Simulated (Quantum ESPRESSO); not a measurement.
# Thickness dependence of 1T-HfTe2, part 2 of 7

Wanted: polarisability and band edges of 1T-HfTe2, layer by layer.

Quantum ESPRESSO 7.5; plane-wave DFT, PBE, GBRV ultrasoft pseudopotentials.

So far. Step 2 (Relaxing cell and ions, 1 layer):  The last row is no step: it is a fresh SCF in the final cell with a new plane-wave basis, -1 meV from the row before.

## (3) SCF with pw.x, 1 layer: no field

The zero-field run is the reference. tefield and dipfield are on already, so that all runs share k-points and boundary.

Level of this step: plane-wave DFT, PBE, GBRV ultrasoft pseudopotentials (Quantum ESPRESSO 7.5).

File n1.f0.in:

```
&control
  prefix = 'n1.f0'
  outdir = './out'
  pseudo_dir = './pseudo'
  calculation = 'scf'
  tprnfor = .true.
  tefield = .true.
  dipfield = .true.
/
&system
  ibrav = 0
  nat = 3
  ntyp = 2
  ecutwfc = 40
  ecutrho = 200
  occupations = 'smearing'
  smearing = 'fd'
  degauss = 0.004
  edir = 3
  emaxpos = 0.97
  eopreg = 0.04
  eamp = 0.0
  nbnd = 16
/
&electrons
  conv_thr = 1e-09
  mixing_beta = 0.4
  electron_maxstep = 120
  mixing_mode = 'plain'
/
ATOMIC_SPECIES
  Te  127.6000  te_pbe_v1.uspp.F.UPF
  Hf  178.4900  hf_pbe_v1.uspp.F.UPF
CELL_PARAMETERS angstrom
  3.92500719600000 0.00000000000000 0.00000000000000
  -1.96250359800000 3.39915594200000 0.00000000000000
  0.00000000000000 0.00000000000000 20.79314733000000
ATOMIC_POSITIONS crystal
  Te  0.666666666700 0.333333333300 0.414226316200
  Hf  0.000000000000 0.000000000000 0.500000000000
  Te  0.333333333300 0.666666666700 0.585773683800
K_POINTS automatic
  6 6 1 0 0 0
```

Started as:

```
$ OMP_NUM_THREADS=1 mpirun -n 4 pw.x -nk 2 -in n1.f0.in > n1.f0.out
```

Log:

```text
[banner, memory and clock lines left out]
Program PWSCF v.7.5 starts
[citation notice left out]

[...]
bravais-lattice index     =            0
     lattice parameter (alat)  =       7.4172  a.u.
     unit-cell volume          =    1872.0971 (a.u.)^3
     number of atoms/cell      =            3
     number of atomic types    =            2
     number of electrons       =        24.00
     number of Kohn-Sham states=           16
     kinetic-energy cutoff     =      40.0000  Ry
     charge density cutoff     =     200.0000  Ry
     scf convergence threshold =      1.0E-09
     mixing beta               =       0.4000
     number of iterations used =            8  plain     mixing
     Exchange-correlation= SLA  PW   PBE  PBE
                           (   1   4   3   4   0   0   0)

[...]
PseudoPot. # 1 for Te read from file:
     ./pseudo/te_pbe_v1.uspp.F.UPF
     Pseudo is Ultrasoft + core correction, Zval =  6.0
     Generated by new atomic code, or converted to UPF format
     Using radial grid of  891 points,  5 beta functions with:
                l(1) =   0
                l(2) =   0
                l(3) =   1
                l(4) =   1
                l(5) =   2
     Q(r) pseudized with  6 coefficients,  rinner =    1.800   1.800   1.800
                                                       1.800   1.800

     PseudoPot. # 2 for Hf read from file:
     ./pseudo/hf_pbe_v1.uspp.F.UPF
     Pseudo is Ultrasoft + core correction, Zval = 12.0
     Generated by new atomic code, or converted to UPF format
     Using radial grid of  921 points,  8 beta functions with:
                l(1) =   0
                l(2) =   0
                l(3) =   0
                l(4) =   1
                l(5) =   1
                l(6) =   2
                l(7) =   2
                l(8) =   3
     Q(r) pseudized with  6 coefficients,  rinner =    1.200   1.200   1.200
                                                       1.200   1.200   1.200
                                                       1.200

     atomic species   valence    mass     pseudopotential
     Te                6.00   127.60000     Te( 1.00)
     Hf               12.00   178.49000     Hf( 1.00)

     No symmetry found

[...]
number of k points=    20  Fermi-Dirac smearing, width (Ry)=  0.0040
[...]
Dense  grid:    89421 G-vectors     FFT dimensions: (  36,  36, 180)

     Smooth grid:    63837 G-vectors     FFT dimensions: (  30,  30, 160)

     Check: negative core charge=   -0.000009

     Initial potential from superposition of free atoms

     starting charge      21.9996, renormalised to      24.0000

     negative rho (up, down):  1.162E-01 0.000E+00

     Adding external electric field

     Computed dipole along edir(3) :
        Dipole               -0.0000 Ry au,         -0.0000 Debye
        Dipole field         -0.0000 Ry au,

        Potential amp.        0.0000 Ry
        Total length         37.7216 bohr

     Starting wfcs are   21 randomized atomic wfcs

     per-process dynamical memory:    46.7 Mb

     Self-consistent Calculation

     iteration #  1     ecut=    40.00 Ry     beta= 0.40
     Davidson diagonalization with overlap
     ethr =  1.00E-02,  avg # of iterations =  3.0

     negative rho (up, down):  1.121E-01 0.000E+00

     Adding external electric field

     Computed dipole along edir(3) :
        Dipole               -0.0006 Ry au,         -0.0017 Debye
        Dipole field         -0.0000 Ry au,

        Potential amp.        0.0003 Ry
        Total length         37.7216 bohr

     total energy              =    -212.08397583 Ry
     estimated scf accuracy    <       1.12692714 Ry

     iteration #  2     ecut=    40.00 Ry     beta= 0.40
[...]
negative rho (up, down):  1.110E-01 0.000E+00

[...]
Dipole                0.0033 Ry au,          0.0084 Debye
[...]
total energy              =    -212.09593039 Ry
     estimated scf accuracy    <       0.15052240 Ry

     iteration #  3     ecut=    40.00 Ry     beta= 0.40
[...]
negative rho (up, down):  1.121E-01 0.000E+00

[...]
Dipole               -0.0196 Ry au,         -0.0498 Debye
[...]
total energy              =    -212.13996230 Ry
     estimated scf accuracy    <       0.01500234 Ry

     iteration #  4     ecut=    40.00 Ry     beta= 0.40
[...]
negative rho (up, down):  1.121E-01 0.000E+00

[...]
Dipole                0.0020 Ry au,          0.0052 Debye
[...]
total energy              =    -212.14393203 Ry
     estimated scf accuracy    <       0.00942026 Ry

     iteration #  5     ecut=    40.00 Ry     beta= 0.40
[...]
negative rho (up, down):  1.122E-01 0.000E+00

[...]
Dipole               -0.0287 Ry au,         -0.0731 Debye
[...]
total energy              =    -212.14246005 Ry
     estimated scf accuracy    <       0.00312524 Ry

     iteration #  6     ecut=    40.00 Ry     beta= 0.40
[...]
negative rho (up, down):  1.122E-01 0.000E+00

[...]
Dipole                0.0040 Ry au,          0.0102 Debye
[...]
total energy              =    -212.14380341 Ry
     estimated scf accuracy    <       0.00531605 Ry

[...]
iteration # 11     ecut=    40.00 Ry     beta= 0.40
[...]
negative rho (up, down):  1.124E-01 0.000E+00

[...]
Dipole               -0.0000 Ry au,         -0.0000 Debye
[...]
total energy              =    -212.14373676 Ry
     estimated scf accuracy    <       0.00000021 Ry

     iteration # 12     ecut=    40.00 Ry     beta= 0.40
[...]
negative rho (up, down):  1.124E-01 0.000E+00

[...]
Dipole                0.0000 Ry au,          0.0000 Debye
[...]
total energy              =    -212.14373679 Ry
     estimated scf accuracy    <          2.5E-09 Ry

     iteration # 13     ecut=    40.00 Ry     beta= 0.40
[...]
negative rho (up, down):  1.124E-01 0.000E+00

[...]
Dipole                0.0000 Ry au,          0.0000 Debye
[...]
total energy              =    -212.14373680 Ry
     estimated scf accuracy    <          1.7E-09 Ry

     iteration # 14     ecut=    40.00 Ry     beta= 0.40
[...]
negative rho (up, down):  1.124E-01 0.000E+00

[...]
Dipole               -0.0000 Ry au,         -0.0000 Debye
[...]
End of self-consistent calculation

          k = 0.0000 0.0000 0.0000 (  8065 PWs)   bands (ev):

   -63.4772 -32.0746 -32.0701 -32.0701 -12.5970 -11.6114  -5.1438  -2.5583
    -2.5583  -2.0978  -0.1577  -0.1577   0.3968   0.4114   0.4114   2.8998

          k = 0.0000 0.1925 0.0000 (  8037 PWs)   bands (ev):

   -63.4767 -32.0890 -32.0745 -32.0705 -12.3131 -11.5051  -4.8125  -3.4398
    -2.4986  -2.1819  -1.6407  -1.0358   0.1333   1.1938   1.2733   2.6328

[...]
the Fermi energy is    -0.5971 ev

!    total energy              =    -212.14373680 Ry
     estimated scf accuracy    <          5.9E-11 Ry
     smearing contrib. (-TS)   =      -0.00073909 Ry
     internal energy E=F+TS    =    -212.14299771 Ry

     The total energy is F=E-TS. E is the sum of the following terms:
     one-electron contribution =    -616.36514116 Ry
     hartree contribution      =     308.12323309 Ry
     xc contribution           =    -104.61624808 Ry
     ewald contribution        =     200.71515844 Ry
     electric field correction =       0.00000000 Ry

     convergence has been achieved in  14 iterations

     negative rho (up, down):  1.124E-01 0.000E+00

     Forces acting on atoms (cartesian axes, Ry/au):

     atom    1 type  1   force =     0.00000004   -0.00000008   -0.00422843
     atom    2 type  2   force =    -0.00000004    0.00000011    0.00000023
     atom    3 type  1   force =     0.00000001   -0.00000003    0.00422820

     Total force =     0.005980     Total SCF correction =     0.000015

[...]
```

It took 26 s on 4 MPI ranks of Arm Neoverse V1, shared host; peak memory 0.95 GiB.

Read from the output:

| Quantity | Value |
| --- | --- |
| free energy | -2886.3626 eV |
| energy at zero smearing | -2886.3576 eV |
| Fermi energy | -0.5971 eV |
| dipole along the normal | 0 e·Å |
| valence top, on the run's zero | -0.1577 eV |
| conduction bottom, on the run's zero | -0.6104 eV |

By band count these two levels touch or overlap: there is no gap, and they are no band edges.

The run needed 14 iterations to bring the estimated error under 1e-09 Ry; the largest force on any atom, held or free, is 0.11 eV/Å.

## (4) Electrostatic potential, 1 layer

The vacuum level is read from the electrostatic potential (plot_num = 11), averaged over planes.

File n1.f0.pot.in:

```
&inputpp
  prefix = 'n1.f0'
  outdir = './out'
  filplot = 'n1.f0.pot.dat'
  plot_num = 11
/
```

Started as:

```
$ OMP_NUM_THREADS=1 mpirun -n 4 pp.x -in n1.f0.pot.in > n1.f0.pot.out
```

Log:

```text
[banner, memory and clock lines left out]
Program POST-PROC v.7.5 starts

          URL

     ./out/n1.f0.save/

     IMPORTANT: XC functional enforced from input :
     Exchange-correlation= PBE
                           (   1   4   3   4   0   0   0)
     Any further DFT definition will be discarded
     Please, verify this is what you really want

     Check: negative core charge=   -0.000009

     negative rho (up, down):  1.124E-01 0.000E+00

     Adding external electric field

     Computed dipole along edir(3) :
        Dipole               -0.0000 Ry au,         -0.0000 Debye
        Dipole field         -0.0000 Ry au,

        Potential amp.        0.0000 Ry
        Total length         37.7216 bohr

     Calling punch_plot, plot_num =  11

     Adding external electric field

     Computed dipole along edir(3) :
        Dipole               -0.0000 Ry au,         -0.0000 Debye
        Dipole field         -0.0000 Ry au,

        Potential amp.        0.0000 Ry
        Total length         37.7216 bohr

     Writing data to file  n1.f0.pot.dat
     Message from routine chdens:
     namelist plot not found or invalid, exiting
```

The job ended after 1.2 s (4 MPI ranks; peak memory 0.17 GiB).

Numbers from this step:

```
work function of the upper face                                       : 4.731 eV
slope of the potential above                                          : 8.25e-5 eV/Å
upper vacuum line continued to the top atoms, over the Fermi level    : 4.730 eV
work function of the lower face                                       : 4.731 eV
slope of the potential below                                          : -6.35e-5 eV/Å
lower vacuum line continued to the bottom atoms, over the Fermi level : 4.730 eV
```

Electrostatic potential energy of an electron, with the sawtooth; zero at the Fermi level. The potential energy, planar mean by z:

| z (Å) | potential energy, planar mean (eV) |
| --- | --- |
| 0.0 | 4.73 |
| 0.5 | 4.73 |
| 1.0 | 4.73 |
| 1.5 | 4.73 |
| 2.0 | 4.73 |
| 2.5 | 4.73 |
| 3.0 | 4.73 |
| 3.5 | 4.73 |
| 4.0 | 4.73 |
| 4.5 | 4.73 |
| 5.0 | 4.73 |
| 5.5 | 4.72 |
| 6.0 | 4.70 |
| 6.5 | 4.59 |
| 7.0 | 4.15 |
| 7.5 | 2.41 |
| 8.0 | 6.23 |
| 8.5 | 17.8 |
| 9.0 | 11.5 |
| 9.5 | -2.89 |
| 10.0 | -4.87 |
| 10.5 | -4.66 |
| 11.0 | -4.52 |
| 11.5 | 1.78 |
| 12.0 | 16.7 |
| 12.5 | 14.4 |
| 13.0 | 2.31 |
| 13.5 | 3.42 |
| 14.0 | 4.41 |
| 14.5 | 4.65 |
| 15.0 | 4.71 |
| 15.5 | 4.73 |
| 16.0 | 4.73 |
| 16.5 | 4.73 |
| 17.0 | 4.73 |
| 17.5 | 4.73 |
| 18.0 | 4.73 |
| 18.5 | 4.73 |
| 19.0 | 4.73 |
| 19.5 | 4.73 |
| 20.0 | 4.73 |
| 20.5 | 4.73 |

## (5) SCF with pw.x, 1 layer: field 0.1 V/Å

eamp is the field in Hartree atomic units (1 a.u. = 51.42 V/Å). With dipfield on, it is the field in the vacuum beside an isolated sheet. The run starts from the density of the one before.

n1.f1.in, as its differences from the input of step 3:

```diff
@@ -1,3 +1,3 @@
 &control
-  prefix = 'n1.f0'
+  prefix = 'n1.f1'
   outdir = './out'
@@ -21,3 +21,3 @@
   eopreg = 0.04
-  eamp = 0.0
+  eamp = 0.00194469
   nbnd = 16
@@ -29,2 +29,3 @@
   mixing_mode = 'plain'
+  startingpot = 'file'
 /
```

Started as:

```
$ cp -r out/n1.f0.save out/n1.f1.save
$ OMP_NUM_THREADS=1 mpirun -n 4 pw.x -nk 2 -in n1.f1.in > n1.f1.out
```

Log:

```text
[banner, memory and clock lines left out]
Program PWSCF v.7.5 starts
[...]
number of electrons       =        24.00
     number of Kohn-Sham states=           16
     kinetic-energy cutoff     =      40.0000  Ry
     charge density cutoff     =     200.0000  Ry
[...]
number of k points=    20  Fermi-Dirac smearing, width (Ry)=  0.0040
[...]
Dense  grid:    89421 G-vectors     FFT dimensions: (  36,  36, 180)
[...]
The initial density is read from file :
[...]
negative rho (up, down):  1.124E-01 0.000E+00
[...]
Starting wfcs are   21 randomized atomic wfcs
[...]
negative rho (up, down):  1.124E-01 0.000E+00
[...]
estimated scf accuracy    <       0.01488187 Ry
[...]
negative rho (up, down):  1.124E-01 0.000E+00
[...]
estimated scf accuracy    <       0.15221183 Ry
[...]
negative rho (up, down):  1.124E-01 0.000E+00
[...]
estimated scf accuracy    <       0.00031471 Ry
[...]
negative rho (up, down):  1.124E-01 0.000E+00
[...]
estimated scf accuracy    <       0.00001798 Ry
[...]
negative rho (up, down):  1.124E-01 0.000E+00
[...]
estimated scf accuracy    <       0.00000107 Ry
[...]
negative rho (up, down):  1.124E-01 0.000E+00
[...]
estimated scf accuracy    <       0.00000155 Ry
[...]
negative rho (up, down):  1.124E-01 0.000E+00
[...]
estimated scf accuracy    <       0.00000001 Ry
[...]
negative rho (up, down):  1.124E-01 0.000E+00
[...]
estimated scf accuracy    <       0.00000005 Ry
[...]
negative rho (up, down):  1.124E-01 0.000E+00
[...]
Computed dipole along edir(3) :
        Dipole                0.0852 Ry au,          0.2166 Debye
        Dipole field          0.0006 Ry au,
        E field amplitude [Ha a.u.]:  1.9447E-03
        Potential amp.        0.1036 Ry
        Total length         37.7216 bohr
[...]
the Fermi energy is    -0.5830 ev
!    total energy              =    -212.14390261 Ry
     estimated scf accuracy    <          5.7E-10 Ry
     smearing contrib. (-TS)   =      -0.00073916 Ry
     internal energy E=F+TS    =    -212.14316345 Ry
[...]
one-electron contribution =    -616.36430364 Ry
     hartree contribution      =     308.12247527 Ry
     xc contribution           =    -104.61621082 Ry
     ewald contribution        =     200.71515844 Ry
     electric field correction =      -0.00028271 Ry
     convergence has been achieved in   9 iterations
     negative rho (up, down):  1.124E-01 0.000E+00
[...]
Total force =     0.006082     Total SCF correction =     0.000068
[...]
```

The job ended after 20 s (4 MPI ranks; peak memory 0.95 GiB; 81 s of CPU time).

Read from the output:

- free energy: -2886.3648 eV
- energy at zero smearing: -2886.3598 eV
- Fermi energy: -0.583 eV
- dipole along the normal: 0.04509 e·Å
- valence top, on the run's zero: -0.1437 eV
- conduction bottom, on the run's zero: -0.5963 eV

By band count these two levels touch or overlap: there is no gap, and they are no band edges.

(Part 2 of 7 ends here.)

[Logs are printed without paths, hosts, clocks, repeated set-up lines and the standing remarks that a program may print on its own settings, such as how far it seeks lower states.]

[Hosts, paths, dates, database ids (printed as entryN), source tags and the programs' standing remarks are cut or masked in the printed files.]

[Maps of the electrostatic potential energy from the unnamed code leave out the sawtooth potential of an applied field or a dipole correction, so their vacuum need not be flat; planar profiles and work functions include it.]
